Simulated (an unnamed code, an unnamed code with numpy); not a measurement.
## SiC (3C polytype, cell built by hand): Seebeck coefficient, 600 K against p-type doping, fitted and tested on a withheld row

System: SiC (3C polytype, cell built by hand), 1 Si and 1 C in the cell, space group F-43m. Cell as run: a = 3.081, b = 3.081, c = 3.081 Å, angles 60.0, 60.0, 60.0°, 2 atoms. From the study “Band extrema and thermoelectric coefficients of SiC (3C polytype, cell built by hand)”.

Method: DFT r2SCAN, scalar-relativistic, plane waves, PAW; PAW set soft_1 (unnamed code). Settings shared by all rows: cutoff 500 eV. Semilocal functionals usually give gaps that are too small, and light masses that are too light along with them. Without spin–orbit coupling the valence top is threefold; the coupling would split off one band and change the heavy-hole masses. The cell was built by hand with ideal stacking and relaxed free-standing, without a substrate.

Boltzmann transport in rigid bands with a constant relaxation time, without phonon drag. Mean of the diagonal.

Computed values, one withheld:

```tsv
p-type doping (cm⁻³)	Seebeck coefficient, 600 K (μV/K)
1.000e17	?
1.000e18	709.4
3.000e18	614.7
1.000e19	511.1
3.000e19	416.7
1.000e20	313.9
3.000e20	222.2
1.000e21	130.4
```

Q: Fit the rows given and predict the Seebeck coefficient, 600 K at p-type doping = 1.000e17 cm⁻³.

**Law.** For a non-degenerate semiconductor the Seebeck coefficient moves by (k/e) ln 10 = 198 μV/K for each decade of carriers, a straight line in log10 n. Only rows with |S| over 200 μV/K (a picked bound, near the onset of degeneracy) and past any maximum of |S| are used. In symbols, S = c0 + c1 log10 n, with Seebeck coefficient, 600 K in μV/K.

**Fit.** Least squares on 6 rows: the means are 19.2385 for log10 n and 464.667 for the value; the sums about the means are Sxx = 4.34129 and Sxy = -854.971. So c1 = Sxy/Sxx = -196.939 and c0 = 464.667 − c1 × 19.2385 = 4253.48.

```tsv
p-type doping (cm⁻³)	log10 n	computed	fit	computed − fit
1.000e18	18	709.4	708.58	0.82
3.000e18	18.477	614.7	614.64	0.06
1.000e19	19	511.1	511.64	-0.54
3.000e19	19.477	416.7	417.70	-1.00
1.000e20	20	313.9	314.70	-0.80
3.000e20	20.477	222.2	220.76	1.44
```

The slope is -197 μV/K a decade, 99 % of the non-degenerate 198.

**Prediction.** At p-type doping = 1.000e17 cm⁻³, log10 n = 17, so the law predicts 905.52 μV/K. The computed value is 907.8 μV/K, 2.28 above the prediction (0.3 % of it). The row lies beyond the fitted rows, so this is an extrapolation. The miss is 2.6 times the rms residual of the fit, 0.88.

Wall times in the study that this comes from, which may hold more runs than are used here (unnamed code, r2SCAN, SiC, 2 atoms, cutoff 500 eV), all on 4 threads of AMD EPYC (Zen 3), shared host:

| run | k-mesh | dense mesh | runs | wall time |
| --- | --- | --- | --- | --- |
| SCF | 8×8×8 | – | 1 | 1.3 s |
| cell relaxation | 10×10×10 | – | 2 | 4.2 to 4.8 s each |
| SCF, dense-mesh levels and bands, from a saved state | 10×10×10 | 18×18×18 | 1 | 4 s |
| SCF and states at listed k-points, from a saved state | 10×10×10 | – | 1 | 2.7 s |

Each time is that of one step. Some steps read the files of earlier runs, which need not all be listed here.

[Launcher and loader lines and one remark on files are left out of these logs.]

[Logs are printed without paths, hosts, clocks, repeated set-up lines and the standing remarks that a program may print on its own settings, such as how far it seeks lower states.]

[Hosts, paths, dates, database ids (printed as entryN), source tags and the programs' standing remarks are cut or masked in the printed files.]
